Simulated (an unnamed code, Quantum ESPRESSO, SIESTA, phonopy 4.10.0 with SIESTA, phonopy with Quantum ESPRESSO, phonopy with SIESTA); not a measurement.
# SrHf (Pm-3m): converging finite-displacement phonons, part 2 of 2

Aim: how the phonons of SrHf (Pm-3m) from displaced cells move with one setting.

Quantum ESPRESSO 7.5; DFT LDA, plane waves, GBRV ultrasoft pseudopotentials (first level; the others are named where they enter).

So far, highest optical zone-centre mode (no LO-TO term) (cm⁻¹): step 5 (force constants by phonopy, Quantum ESPRESSO LDA (own cell)) 130; step 7 (force constants by phonopy, basis TZP) 169; step 10 (from forces to phonons, basis SZ) 165; step 13 (from forces to phonons, basis SZP) 167; step 16 (force constants by phonopy, basis DZ) 180.

The structure was built from a prototype and need not be the compound's stable phase.

**18. Displaced cells, basis DZP**

Strictly confined atomic orbitals (DZP) keep the basis small; forces then carry an error of the basis and a ripple from the real-space grid.

This step: DFT LDA, numerical atomic orbitals (DZP), PseudoDojo norm-conserving pseudopotentials converted to PSML (SIESTA 5.4.2).

Contents of forces.py:

```python
import os
import numpy as np
from ase.io import read, write
from ase.units import Rydberg
from ase.calculators.siesta import Siesta
from ase.calculators.siesta.parameters import Species
from glob import glob

def calculator(label):
    return Siesta(label='siesta', directory=label, command='mpirun -n 2 siesta < PREFIX.fdf > PREFIX.out', xc='PW92', basis_set='DZP',
                  energy_shift=0.01 * Rydberg, mesh_cutoff=800 * Rydberg, spin='non-polarized', pseudo_path=os.path.abspath('pseudo'), symlink_pseudos=True,
                  species=[Species(symbol=e, basis_set='DZP', pseudopotential=e + '.psml') for e in ['Hf', 'Sr']],
                  fdf_arguments={'kgrid.MonkhorstPack': ['12 0 0 0.0', '0 12 0 0.0', '0 0 12 0.0'], 'SCF.DM.Tolerance': 1e-6, 'MaxSCFIterations': 200, 'SCF.MustConverge': True,
                                 'ElectronicTemperature': '0.1 eV', 'SCF.Mixer.Weight': 0.2, 'SCF.Mixer.History': 8, 'Diag.ParallelOverK': True,
                                 'Grid.CellSampling': ['0.5 0.5 0.0', '0.5 0.0 0.5', '0.0 0.5 0.5']})

forces = []
for name in sorted(glob('POSCAR-*')):
    atoms = read(name, format='vasp')
    atoms.calc = calculator(name.replace('POSCAR', 'disp'))
    forces.append(atoms.get_forces())
    print(name, 'energy', round(atoms.get_potential_energy(), 6), 'eV  largest force', round(float(abs(forces[-1]).max()), 5), 'eV/A', flush=True)
np.save('forces.npy', np.array(forces))
```

Contents of POSCAR:

```
Hf Sr
 1.0000000000000000
     3.8513327999999998    0.0000000000000000    0.0000000000000000
     0.0000000000000000    3.8513327999999998    0.0000000000000000
     0.0000000000000000    0.0000000000000000    3.8513327999999998
 Hf  Sr 
   1   1
Direct
  0.0000000000000000  0.0000000000000000  0.0000000000000000
  0.5000000000000000  0.5000000000000000  0.5000000000000000
```

Contents of displace.py:

```python
import phonopy
from phonopy.interface.calculator import read_crystal_structure, write_supercells_with_displacements

cell, info = read_crystal_structure('POSCAR', interface_mode='vasp')
ph = phonopy.Phonopy(cell, supercell_matrix=[1, 1, 1], primitive_matrix='P')
ph.generate_displacements(distance=0.02)
write_supercells_with_displacements('vasp', ph.supercell, ph.supercells_with_displacements)
ph.save('phonopy_disp.yaml')
print(len(ph.supercells_with_displacements), 'displaced supercells of', len(ph.supercell), 'atoms')
```

Command:

```sh
> python displace.py
> python forces.py
```

The largest force component is 0.13 eV/Å.

**19. From forces to phonons, basis DZP**

Contents of phonons.py:

```python
import numpy as np
import phonopy

ph = phonopy.load('phonopy_disp.yaml', produce_fc=False, is_nac=False)
f = np.load('forces.npy')
ph.forces = f - f.mean(axis=1, keepdims=True)
ph.produce_force_constants()
ph.symmetrize_force_constants()
ph.run_qpoints([[0, 0, 0]])
print('THz', np.round(ph.qpoints.frequencies[0], 3))
ph.set_irreps([0, 0, 0], degeneracy_tolerance=0.05)
ph.show_irreps()
```

Command:

```sh
> python phonons.py
```

The highest optical mode goes from 130 cm⁻¹ in the first run to 174 cm⁻¹ in the same cell.

**20. The two compared: Quantum ESPRESSO LDA GBRV ultrasoft 40 (own cell) and SIESTA LDA DZP**

Numbers from this step:

```
root-mean-square difference : 43.94 cm⁻¹
largest difference          : 43.94 cm⁻¹
```

Optical modes, paired by symmetry label. Frequencies side by side, by row:

| q (reciprocal lattice) | mode | Quantum ESPRESSO LDA GBRV ultrasoft 40 (own cell) (cm⁻¹) | SIESTA LDA DZP (cm⁻¹) |
| --- | --- | --- | --- |
| 0 0 0 | 4 | 129.8 | 173.8 |
| 0 0 0 | 5 | 129.8 | 173.8 |
| 0 0 0 | 6 | 129.8 | 173.8 |

The largest difference on the solved modes is 43.9 cm⁻¹, 34 % of the first level's highest frequency, on a mode that goes from 130 to 174 cm⁻¹.

**21. All levels side by side**

Results are set side by side.

Optical modes at the zone centre, no LO-TO term. Levels:

| level | volume (Å³/atom) | highest (cm⁻¹) | median (cm⁻¹) | lowest optical (cm⁻¹) | imaginary modes |
| --- | --- | --- | --- | --- | --- |
| Quantum ESPRESSO LDA GBRV ultrasoft 40 (own cell) | 28.56 | 129.8 | 129.8 | 129.8 | 0 |
| SIESTA LDA TZP | 28.56 | 168.5 | 168.5 | 168.5 | 0 |
| SIESTA LDA SZ | 28.56 | 165.1 | 165.1 | 165.1 | 0 |
| SIESTA LDA SZP | 28.56 | 167.5 | 167.5 | 167.5 | 0 |
| SIESTA LDA DZ | 28.56 | 179.9 | 179.9 | 179.9 | 0 |
| SIESTA LDA DZP | 28.56 | 173.8 | 173.8 | 173.8 | 0 |

The highest mode spans 129.8 to 179.9 cm⁻¹ over the rows.

**22. Summary of results**

```
space group after relaxation                                                       : Pm-3m
highest and lowest optical mode, Quantum ESPRESSO LDA GBRV ultrasoft 40 (own cell) : 130 and 130 cm⁻¹
highest and lowest optical mode, SIESTA LDA TZP                                    : 168 and 168 cm⁻¹
highest and lowest optical mode, SIESTA LDA SZ                                     : 165 and 165 cm⁻¹
highest and lowest optical mode, SIESTA LDA SZP                                    : 168 and 168 cm⁻¹
highest and lowest optical mode, SIESTA LDA DZ                                     : 180 and 180 cm⁻¹
highest and lowest optical mode, SIESTA LDA DZP                                    : 174 and 174 cm⁻¹
highest optical zone-centre mode (no LO-TO term) (first level)                     : 129.8 cm⁻¹
```

In words: No other member holds the modes within 1 cm⁻¹ of SIESTA LDA TZP; the nearest moves one by 1.0 cm⁻¹, so the series doesn't show convergence. Against the plane-wave reference SIESTA LDA TZP misses by 30 % of its highest frequency (root mean square), an offset that the series doesn't resolve (program, basis, potentials). With Quantum ESPRESSO LDA the optical modes of SrHf at the zone centre lie at 130 cm⁻¹, so it is stable at Γ. No row of the table has an imaginary mode at the zone centre; other wavevectors were not solved. All members share one cell. These are harmonic frequencies at zero temperature: anharmonic shifts and linewidths and thermal expansion are left out. Spin-orbit coupling is left out, which can matter for the heavy elements here. In a metal the frequencies hang on the k mesh and the smearing, most of all near Kohn anomalies. The unnamed code's run uses PAW files made for PBE under another functional. The structure is a hypothetical one, built on a prototype. The electrons are smeared by 0.1 eV in the forces, which acts like an electron temperature; in a metal or semimetal, modes can move by several per cent with it and with the k mesh.

[Host names and launcher messages were left out of these logs when they were recorded.]

[Logs are printed without paths, hosts, clocks, repeated set-up lines and the standing remarks that a program may print on its own settings, such as how far it seeks lower states.]

[Hosts, paths, dates, database ids (printed as entryN), source tags and the programs' standing remarks are cut or masked in the printed files.]
